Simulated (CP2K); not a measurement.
Two runs for the O K edge of cyclopentanone. Run A: CP2K XAS_TDP, all-electron GAPW, PBEh(45%), aug-cc-pVDZ, TDA, no relativity. Run B differs in one setting.

First lines with a strength over 0.0015. A:

```tsv
atom	energy (eV)	states	strength, one atom
O1 (bonded to C)	526.63	1	0.0428
	533.95	2	0.0027
	534.58	2	0.0029
	535.43	1	0.0023
	535.65	1	0.0015
```

B:

```tsv
atom	energy (eV)	states	strength, one atom
O1 (bonded to C)	531.52	1	0.0424
	538.84	2	0.0027
	539.46	2	0.0029
	540.31	1	0.0022
	541.06	1	0.0025
```

**Question.** Which was it: GW2X switched on, the functional, scalar relativity switched on, the basis?

GW2X switched on. GW2X shifts an atom's lines together and keeps their spacings. Against PBEh(45%) in aug-cc-pVDZ, the leading line moves by +4.89 eV, to 531.52 eV.

Measured cost of this study's runs, whether or not they are used above (CP2K, core-level spectrum, PBEh(45%), all-electron, C5H8O, 14 atoms, basis aug-cc-pVDZ): 2 runs, 32 s to 1.7 min each, on 2 threads of Arm Neoverse V1, shared host.

[Banner, clock and machine lines of the logs are left out without a mark of their own.]

[Logs are printed without paths, hosts, clocks, repeated set-up lines and the standing remarks that a program may print on its own settings, such as how far it seeks lower states.]

[Hosts, paths, dates, database ids (printed as entryN), source tags and the programs' standing remarks are cut or masked in the printed files.]
